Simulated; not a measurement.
**Stack of 1T-NiS2 under Hf2CF2 MXene, shifted by two thirds of the diagonal in a perpendicular field**

Aim: how the stack of 1T-NiS2 under Hf2CF2 MXene, shifted by two thirds of the diagonal screens a field along its normal, and what the field does to its bands. A positive field points along +c.

Main program and level: unnamed code; plane-wave DFT, PBE-D3(BJ), built-in PAW, in the first sound run; inputs show where later runs differ.

### 1. Starting point

The cell holds 8 atoms: 2 S, 1 Ni, 2 F, 2 Hf and 1 C. Its edges and angles: a = 3.319 Å, b = 3.319 Å, c = 49.978 Å, α = 90.0°, β = 90.0°, γ = 120.0°. Regions: layer 1: 1T-NiS2, 3 atoms (2 S and 1 Ni); layer 2: Hf2CF2 MXene, 5 atoms (2 F, 2 Hf and 1 C). Vacuum lies along c.

### 2. Relaxing the slab

The starting cell is a guess, so the in-plane lattice and the atoms are relaxed first, with the slab cut off from its images along the normal.

Contents of input.yaml:

```yaml
crystal:
  lattice:
    - [3.3195, 0.0, 0.0]
    - [-1.65975, 2.8747713279, 0.0]
    - [0.0, 0.0, 49.9780951419]
  atoms:
    - { symbol: S, position: [0.6666666667, 0.3333333333, 0.4051775071] }
    - { symbol: Ni, position: [0.0, 0.0, 0.4255605642] }
    - { symbol: S, position: [0.3333333333, 0.6666666667, 0.4459436214] }
    - { symbol: F, position: [0.0, 0.0, 0.5029686039] }
    - { symbol: Hf, position: [0.3333333333, 0.6666666667, 0.5229291371] }
    - { symbol: C, position: [0.6666666667, 0.3333333333, 0.5488955484] }
    - { symbol: Hf, position: [0.0, 0.0, 0.5748619597] }
    - { symbol: F, position: [0.3333333333, 0.6666666667, 0.5948224929] }
  periodic: [true, true, false]
kpoints:
  mp_grid: { grid: [12, 12, 1] }
hamiltonian:
  xc: pbe
  dispersion: d3bj
scf:
  occupations: { method: fermi_dirac, width: 0.05 }
  convergence: { dr2_threshold: 1.0e-09 }
relax:
  f_tol: 0.004
  max_steps: 90
  cell: {}
output:
  write_potential: true
  write_density: true
  volumetric_format: npy
```

The run is started by

```sh
dft run input.yaml --threads 4 --pin off --max-ram 6144MiB --backend cpu --events-out ev --progress --plain --runs-dir out
```

Numbers of over 12 decimals in the logs are rounded to 6 here.

Log:

```text
Warning: relax.cell: scf.convergence.dr2_threshold = 1e-9 eV is looser than the 2.10861368722e-10 eV advised for a relaxation that steers and ends on the stress (1e-10 eV for each atom of the cell: 8, times the square of relax.cell.stress_2d_tol = 0.05 N/m over 19.5 Å (the atoms' height at the walk's start and 5 Å past either face), 2.567e-2 GPa, over a crystal's default 0.05). What an SCF threshold leaves in a stress goes as its square root, and in the free energy as the threshold itself, and one threshold admits the most on a small cell: [figures from the program's tests cut] Set scf.convergence.dr2_threshold to 2.10861368722e-10 eV or tighter. [rest of the remark cut]
Engine: dft, x86_64-unknown-linux-gnu
Pseudopotentials: kind: paw
Pseudopotential: S, paw, valence charge 6, recommended cutoff 420 eV (normal), S.paw
Pseudopotential: Ni, paw, valence charge 18, recommended cutoff 420 eV (normal), Ni.paw
Pseudopotential: F, paw, valence charge 7, recommended cutoff 420 eV (normal), F.paw
Pseudopotential: Hf, paw, valence charge 26, recommended cutoff 420 eV (normal), Hf.paw
Pseudopotential: C, paw, valence charge 4, recommended cutoff 420 eV (normal), C.paw
Functional definition: PBE
  parameter kappa = 0.804
  parameter beta = 0.066725
  exchange = pbe_x(kappa = kappa, mu = beta*pi^2/3)
  correlation = pbe_c(beta = beta)
Crystal: 8 atoms, lattice volume = 476.931 Å³
Basis set: ecut = 420 eV, 9479 PW (Γ), exchange–correlation on 48×48×720 points (8 copies of the dense FFT grid, shifted against one another)
Bands: 60, of which v1, the nominal top of the filled ones, is band 50 counted from 1 (49 counted from 0)
Symmetry: 6 space group operations
Space group: P3m1 (ITA 156), of the structure as read, at distance tolerance 7.8e-5 Å
k-points: 19 of 144 (time reversal used)
Non-local potential: S, projectors of the file, l = 0: 2, l = 1: 2, l = 2: 2
Non-local potential: Ni, projectors of the file, l = 0: 3, l = 1: 2, l = 2: 3, l = 3: 1
Non-local potential: F, projectors of the file, l = 0: 2, l = 1: 2, l = 2: 1
Non-local potential: Hf, projectors of the file, l = 0: 3, l = 1: 2, l = 2: 2, l = 3: 3
Non-local potential: C, projectors of the file, l = 0: 2, l = 1: 2, l = 2: 1
PAW form: soft (Blöchl's): semilocal exchange-correlation on the pseudo side does not see the compensation charge
PAW one-centre angular grid: S, 110 points (default); XC on 64 Gauss nodes
PAW one-centre angular grid: Ni, 590 points (default); XC on 64 Gauss nodes
PAW one-centre angular grid: F, 110 points (default); XC on 64 Gauss nodes
PAW one-centre angular grid: Hf, 590 points (default); XC on 64 Gauss nodes
PAW one-centre angular grid: C, 110 points (default); XC on 64 Gauss nodes
Initial density: superposition of atomic densities (neutral atoms: chi_scale 0, normalization atom), corrected by the library's trained network
Initial wavefunctions: pseudopotential atomic-orbital guess
Functional: x = pbe(κ = 0.804, μ = 0.219515), c = pbe(β = 0.066725)
SCF iter   1: F=—  HF=-40960.744270 eV  |F-HF|=—  |Δ(HF+E_count)|=         —  Δρ=3.43e-3  dr2=2.82e-1  ethr=1.77e-3  ⟨swp⟩=13.7  Hψ=7123  notcnv=0  defer=13
preconditioner: auto → LDOS  [metal: Δε(μ)=0.024 eV  Ē_g=12.419 eV  σ=0.050 eV  W_gap=0.12  n_scr=32 (ndim 8)  ℏωp=14.8 eV  f_vac=0.751  D(μ)=2.24/eV (n_scr^D=14)  β→1.0]
SCF iter   2: F=—  HF=-40960.731609 eV  |F-HF|=—  |Δ(HF+E_count)|=   1.27e-2  Δρ=2.78e-3  dr2=5.14e-2  ethr=2.82e-4  ⟨swp⟩=4.4  Hψ=2758  notcnv=0  defer=39
SCF iter   3: F=—  HF=-40960.728484 eV  |F-HF|=—  |Δ(HF+E_count)|=   3.13e-3  Δρ=7.16e-4  dr2=9.04e-3  ethr=5.14e-5  ⟨swp⟩=4.0  Hψ=2854  notcnv=0  defer=39
SCF iter   4: F=—  HF=-40960.727154 eV  |F-HF|=—  |Δ(HF+E_count)|=   1.33e-3  Δρ=2.54e-4  dr2=9.63e-4  ethr=9.04e-6  ⟨swp⟩=2.8  Hψ=2277  notcnv=0  defer=38
SCF iter   5: F=—  HF=-40960.727167 eV  |F-HF|=—  |Δ(HF+E_count)|=   1.35e-5  Δρ=1.51e-4  dr2=1.92e-4  ethr=9.63e-7  ⟨swp⟩=3.3  Hψ=2669  notcnv=0  defer=38
SCF iter   6: F=—  HF=-40960.727156 eV  |F-HF|=—  |Δ(HF+E_count)|=   1.12e-5  Δρ=3.99e-5  dr2=1.77e-5  ethr=1.92e-7  ⟨swp⟩=3.1  Hψ=2527  notcnv=0  defer=38
SCF iter   7: F=—  HF=-40960.727101 eV  |F-HF|=—  |Δ(HF+E_count)|=   5.47e-5  Δρ=1.34e-5  dr2=5.85e-6  ethr=1.77e-8  ⟨swp⟩=2.9  Hψ=2306  notcnv=0  defer=38
SCF iter   8: F=—  HF=-40960.726921 eV  |F-HF|=—  |Δ(HF+E_count)|=   1.80e-4  Δρ=1.10e-5  dr2=7.75e-7  ethr=5.85e-9  ⟨swp⟩=2.9  Hψ=1941  notcnv=0  defer=38
SCF iter   9: F=—  HF=-40960.726921 eV  |F-HF|=—  |Δ(HF+E_count)|=   3.18e-7  Δρ=2.40e-6  dr2=9.94e-8  ethr=7.75e-10  ⟨swp⟩=3.1  Hψ=2189  notcnv=0  defer=38
SCF iter  10: F=—  HF=-40960.726921 eV  |F-HF|=—  |Δ(HF+E_count)|=   3.02e-7  Δρ=9.38e-7  dr2=1.03e-8  ethr=9.94e-11  ⟨swp⟩=3.1  Hψ=2374  notcnv=0  defer=38
SCF iter  11: F=—  HF=-40960.726921 eV  |F-HF|=—  |Δ(HF+E_count)|=   3.40e-8  Δρ=7.05e-7  dr2=3.63e-9  ethr=1.03e-11  ⟨swp⟩=3.3  Hψ=2639  notcnv=0  defer=38
SCF iter  12: F=-40960.726921 eV  HF=-40960.726921 eV  |F-HF|=2.06e-9  |Δ(HF+E_count)|=   3.91e-9  Δρ=2.96e-7  dr2=7.84e-10  ethr=1.00e-12  ⟨swp⟩=11.6  Hψ=12284  notcnv=0
SCF 1 converged in 12 iterations: F = -40960.726921 eV  dr2 = 7.84e-10
  greatest PAW one-centre occupation: 1.000 electrons in one spin orbital (limit 2), on the Ni atom at site 1 (counted from 0), in its partial waves of l = 1
relax step   1: F+E_penalty+E_count = -40960.72692145 eV  Δ(F+E_penalty+E_count) = +0.000e0 eV  max|allowed force component| = 4.467e0 eV/Å  Δτ_max = 0.0000 Å  P = +9.017 N/m  Ω = 476.931 Å³  fix = [c, alpha, beta]  reactions: c +0.000 N/m  (12 SCF iters, accepted)
Crystal: 8 atoms, lattice volume = 473.137 Å³
Basis set: ecut = 420 eV, 9395 PW (Γ), exchange–correlation on 48×48×720 points (8 copies of the dense FFT grid, shifted against one another)
Initial density: handed on by an earlier stage of this run
Initial wavefunctions: those handed on with the density
iter 1 solved again at ethr=1.10e-3 eV; its pass at ethr=3.10e-3 eV (dr2=1.10e0 eV) is discarded
SCF iter   1: F=—  HF=-40962.006520 eV  |F-HF|=—  |Δ(HF+E_count)|=         —  Δρ=1.00e-2  dr2=1.10e0  ethr=1.10e-3  ⟨swp⟩=3.2  Hψ=6594  notcnv=0  defer=2
preconditioner: auto → LDOS  [metal: Δε(μ)=0.103 eV  Ē_g=15.195 eV  σ=0.050 eV  W_gap=0.44  n_scr=32 (ndim 8)  ℏωp=16.0 eV  f_vac=0.753  D(μ)=1.19/eV (n_scr^D=10)  β→1.0]
SCF iter   2: F=—  HF=-40968.309234 eV  |F-HF|=—  |Δ(HF+E_count)|=    6.30e0  Δρ=6.90e-2  dr2=2.34e2  ethr=1.10e-3  ⟨swp⟩=10.3  Hψ=4997  notcnv=0  defer=91  recentre
[...]
relax step   6: F+E_penalty+E_count = -40962.06434171 eV  Δ(F+E_penalty+E_count) = -2.511e-5 eV  max|allowed force component| = 2.252e-2 eV/Å  Δτ_max = 0.0030 Å  P = +0.015 N/m  Ω = 466.366 Å³  energy of the carried Pulay correction = +4.625e-3 eV  fix = [c, alpha, beta]  reactions: c +0.000 N/m  (7 SCF iters, accepted)
relax step   7: F+E_penalty+E_count = -40962.06435088 eV  Δ(F+E_penalty+E_count) = -9.164e-6 eV  max|allowed force component| = 3.775e-3 eV/Å  Δτ_max = 0.0011 Å  P = -0.007 N/m  Ω = 466.384 Å³  energy of the carried Pulay correction = +4.617e-3 eV  fix = [c, alpha, beta]  reactions: c -0.000 N/m  (6 SCF iters, accepted)
relax step   8: F+E_penalty+E_count = -40962.06035295 eV  Δ(F+E_penalty+E_count) = +3.998e-3 eV  max|allowed force component| = 3.751e-3 eV/Å  Δτ_max = 0.0000 Å  P = -0.097 N/m  Ω = 466.384 Å³  fix = [c, alpha, beta]  reactions: c -0.000 N/m  stress off target by 9.66e-2 N/m on what of the cell is left free  SCF on the basis re-selected at this cell (its energy is not comparable with the rows above)  (7 SCF iters)
relax step   9: F+E_penalty+E_count = -40962.06051441 eV  Δ(F+E_penalty+E_count) = -1.615e-4 eV  max|allowed force component| = 5.490e-3 eV/Å  Δτ_max = 0.0027 Å  P = +0.033 N/m  Ω = 466.054 Å³  energy of the carried Pulay correction = +1.474e-4 eV  fix = [c, alpha, beta]  reactions: c +0.000 N/m  (7 SCF iters, accepted)
relax step  10: F+E_penalty+E_count = -40962.06049095 eV  Δ(F+E_penalty+E_count) = +2.346e-5 eV  max|allowed force component| = 9.839e-4 eV/Å  Δτ_max = 0.0006 Å  P = -0.001 N/m  Ω = 466.115 Å³  energy of the carried Pulay correction = +1.203e-4 eV  fix = [c, alpha, beta]  reactions: c -0.000 N/m  (6 SCF iters, accepted)
iter 1 solved again at ethr=3.58e-7 eV; its pass at ethr=3.10e-3 eV (dr2=3.58e-4 eV) is discarded
SCF iter   1: F=—  HF=-40962.060561 eV  |F-HF|=—  |Δ(HF+E_count)|=         —  Δρ=3.78e-6  dr2=2.38e-8  ethr=3.58e-7  ⟨swp⟩=6.2  Hψ=12673  notcnv=0
eigensolver tolerance schedule: the retry pair's looser diagonalisation over-reported the residual by 15038.95 of it (diagonalisation noise at an unbounded share of the residual, at the tolerance the schedule requests for it); recorded, not acted on — ethr = c·dr2/N_el stays at c = 1.0e-1
preconditioner: auto → LDOS  [metal: Δε(μ)=0.062 eV  Ē_g=15.197 eV  σ=0.050 eV  W_gap=0.30  n_scr=32 (ndim 8)  ℏωp=16.1 eV  f_vac=0.744  D(μ)=2.65/eV (n_scr^D=16)  β→1.0]
SCF iter   2: F=—  HF=-40962.060355 eV  |F-HF|=—  |Δ(HF+E_count)|=   2.07e-4  Δρ=4.24e-6  dr2=1.25e-7  ethr=2.38e-11  ⟨swp⟩=7.0  Hψ=5869  notcnv=0
SCF iter   3: F=—  HF=-40962.060355 eV  |F-HF|=—  |Δ(HF+E_count)|=   1.82e-9  Δρ=1.62e-6  dr2=1.01e-8  ethr=2.38e-11  ⟨swp⟩=3.1  Hψ=2278  notcnv=0
SCF iter   4: F=—  HF=-40962.060355 eV  |F-HF|=—  |Δ(HF+E_count)|=   5.38e-9  Δρ=1.15e-6  dr2=3.72e-9  ethr=1.01e-11  ⟨swp⟩=2.7  Hψ=1909  notcnv=0
SCF iter   5: F=—  HF=-40962.060355 eV  |F-HF|=—  |Δ(HF+E_count)|=   8.86e-9  Δρ=5.98e-7  dr2=1.69e-9  ethr=3.72e-12  ⟨swp⟩=2.8  Hψ=1805  notcnv=0
SCF iter   6: F=-40962.060355 eV  HF=-40962.060355 eV  |F-HF|=7.64e-10  |Δ(HF+E_count)|=  8.29e-10  Δρ=1.75e-7  dr2=2.28e-10  ethr=1.00e-12  ⟨swp⟩=18.3  Hψ=11432  notcnv=0
SCF 11 converged in 6 iterations: F = -40962.060355 eV  dr2 = 2.28e-10
relax step  11: F+E_penalty+E_count = -40962.06035472 eV  Δ(F+E_penalty+E_count) = +1.362e-4 eV  max|allowed force component| = 9.920e-4 eV/Å  Δτ_max = 0.0000 Å  P = -0.002 N/m  Ω = 466.115 Å³  fix = [c, alpha, beta]  reactions: c -0.000 N/m  stress off target by 2.05e-3 N/m on what of the cell is left free  SCF on the basis re-selected at this cell (its energy is not comparable with the rows above)  (6 SCF iters)
basis re-selected at this cell: Δ(F+E_penalty+E_count) = +1.362e-4 eV, ΔP = -0.001 N/m vs the last step (what re-selecting the basis moved, of the pressure what is left beyond the Pulay correction that the steps carried, after the strain that the cell walked since its last selection, with what the two solves' SCF thresholds leave and, on support functions, any second-order correction that the steps lacked; it is no m [...]
WARN: The output density's exchange-correlation potential varies sharply where the density is thin. Do not read a vacuum level from v_tot or v_xc, or from such a field of the output density. On a cell that repeats whose density bears no net charge and no dipole along the vacuum's axis use v_es (v_loc + v_h of the components); under efield.dipole_correction with no amplitude use v_es + v_field, which holds any externa [...]
SCF converged after 6 iterations
Free energy (F): -40962.060355 eV
Harris-Foulkes:  -40962.060355 eV  (|F-HF|=7.64e-10)
Internal energy: -40962.038736 eV  (E = F + TS)
E sigma→0 (E₀):  -40962.049545 eV
Entropy (-TS):   -0.021619 eV (-2.702 meV/atom)
Fermi energy:    -4.480189 eV
--- Per-component energies (eV) ---
  E_band       = -2388.649443
  E_kinetic    = 1846.314528
  E_local      = -877492.963530  (includes V_loc(G=0)·N_el)
  E_nonlocal   = -1627.320327
  E_hartree    = 436892.048410
  E_xc         = -1088.409926
  E_vxc        = -1083.293928  (∫ρ·V_xc dr)
  E_paw        = -17179.401157  (= ΣΔE_a)
  E_vpaw       = 2184.514089  (= ΣTr[D̂ρ^β])
  E_aug_tail   = 0.004693  (compensation charges beyond the density's cutoff)
  E_ewald      = 417689.564660
  E_disp       = -1.876088  (pairwise vdW)
  E_smearing   = -0.021619  (= −TS)
  E_closure    = -0.000000  (closes the sum)
  Σ components = -40962.060355   (vs F -40962.060355, Δ=0.00e0)
--- Forces (eV/Å), atoms counted from 1 ---
  atom   1  S      0.00000000    -0.00000000     0.00035958
  atom   2  Ni     0.00000000     0.00000000     0.00017539
  atom   3  S     -0.00000000     0.00000000    -0.00048569
  atom   4  F      0.00000000     0.00000000    -0.00099201
  atom   5  Hf    -0.00000000    -0.00000000     0.00083983
  atom   6  C     -0.00000000    -0.00000000     0.00005094
  atom   7  Hf     0.00000000     0.00000000     0.00025004
  atom   8  F     -0.00000000    -0.00000000    -0.00019843
  max |Σ_I F_I| component: 3.48e-7 eV/Å
--- 2D stress c σ (N/m, compression-positive) ---
       -0.002048      -0.000000      -0.000000
       -0.000000      -0.002048      -0.000000
       -0.000000      -0.000000      -0.000000
  P = ½ c Tr σ = -0.0020 N/m
--- Band table (eV; the first three rows and the last of 19) ---
  k-point 0: bands = [... 46 lower, -5.9483, -4.8589, -4.8589, -4.2212, -4.2212, -3.7569, -2.9918, -2.9918, ... 6 higher]
  k-point 1: bands = [... 46 lower, -5.8154, -5.1712, -4.9419, -4.5088, -4.0579, -3.7075, -3.3852, -3.0599, ... 6 higher]
  k-point 2: bands = [... 46 lower, -5.7244, -5.5403, -5.2096, -5.0954, -4.1388, -3.5922, -3.5524, -3.1795, ... 6 higher]
  k-point 18: bands = [... 46 lower, -7.2373, -6.4337, -6.4052, -4.2222, -4.1855, -3.9621, -3.2175, -3.1191, ... 6 higher]
  the weakly bound empty levels are not read free of the cell's end (no_gap_told)
--- Relaxed structure (9 steps of the walk, 9 accepted, 2 SCFs on fresh bases) ---
  F+E_penalty+E_count = -40962.06035472 eV   max|allowed force component| = 9.920e-4 eV/Å   (the final SCF, on the basis selected at the relaxed cell)
  cell:  # Å, volume = 466.1149 Å³
    - [3.281643, 0, 0]
    - [-1.640821, 2.841986, 0]
    - [0, 0, 49.9780951419]
  atoms:
    - { symbol: S, position: [0.666667, 0.333333, 0.400241] }
    - { symbol: Ni, position: [-9.389804664186178e-17, 1.7347234759768804e-17, 0.424323] }
    - { symbol: S, position: [0.333333, 0.666667, 0.448173] }
    - { symbol: F, position: [-9.590025282175943e-17, 1.7347234759768065e-17, 0.499934] }
    - { symbol: Hf, position: [0.333333, 0.666667, 0.525303] }
    - { symbol: C, position: [0.666667, 0.333333, 0.549455] }
    - { symbol: Hf, position: [-9.413577935855948e-17, 1.734723475976807e-17, 0.573411] }
    - { symbol: F, position: [0.333333, 0.666667, 0.600320] }
```

It took 3.2 min on 4 threads of Intel Xeon Platinum 8259CL at 2.50GHz (Skylake/Cascade Lake), shared host; peak memory 1.3 GiB; 12 min of CPU time.

This run has no spin polarisation, although Ni can carry a moment.

The steps of the relaxation:

```tsv
step	energy less that of the first step (eV)	largest force component (eV/Å)	volume (Å³)
1	0.0000	4.4673	476.93
2	-1.1267	1.2573	473.14
3	-1.2942	0.4144	459.92
4	-1.3364	0.1740	466.07
5	-1.3374	0.0461	466.28
6	-1.3374	0.0225	466.37
7	-1.3374	0.0038	466.38
8*	-1.3334	0.0038	466.38
9	-1.3336	0.0055	466.05
10	-1.3336	0.0010	466.11
11*	-1.3334	0.0010	466.11
```

Relaxation steps marked * repeat the geometry before them on a plane-wave basis chosen anew for their cell, so energy and pressure can jump there.

The run keeps the 6 symmetry operations that it works with, so distortions that break them were not tested.

```tsv
cell as run	before	after	change
a (Å)	3.319	3.282	-1.1 %
b (Å)	3.319	3.282	-1.1 %
```

The atoms that moved most (Å, along periodic axes as changes of fractional coordinates times the final cell, across vacuum about the mean position):

```tsv
atom	dx	dy	dz	length
F8	0.000	0.000	0.275	0.275
S1	0.000	0.000	-0.247	0.247
F4	0.000	0.000	-0.152	0.152
Hf5	0.000	0.000	0.119	0.119
S3	0.000	0.000	0.111	0.111
Hf7	0.000	0.000	-0.073	0.073
Ni2	0.000	0.000	-0.062	0.062
C6	0.000	0.000	0.028	0.028
```

Numbers from this step:

* energy at zero smearing: -40962.0495 eV

The lattice constant a goes from 3.319 to 3.282 Å.

[end of part 1 of 3]

[Logs are printed without paths, hosts, clocks, repeated set-up lines and the standing remarks that a program may print on its own settings, such as how far it seeks lower states.]

[Hosts, paths, dates, database ids (printed as entryN), source tags and the programs' standing remarks are cut or masked in the printed files.]

[Maps of the electrostatic potential energy from the program leave out the sawtooth potential of an applied field or a dipole correction, so their vacuum need not be flat; planar profiles and work functions include it.]
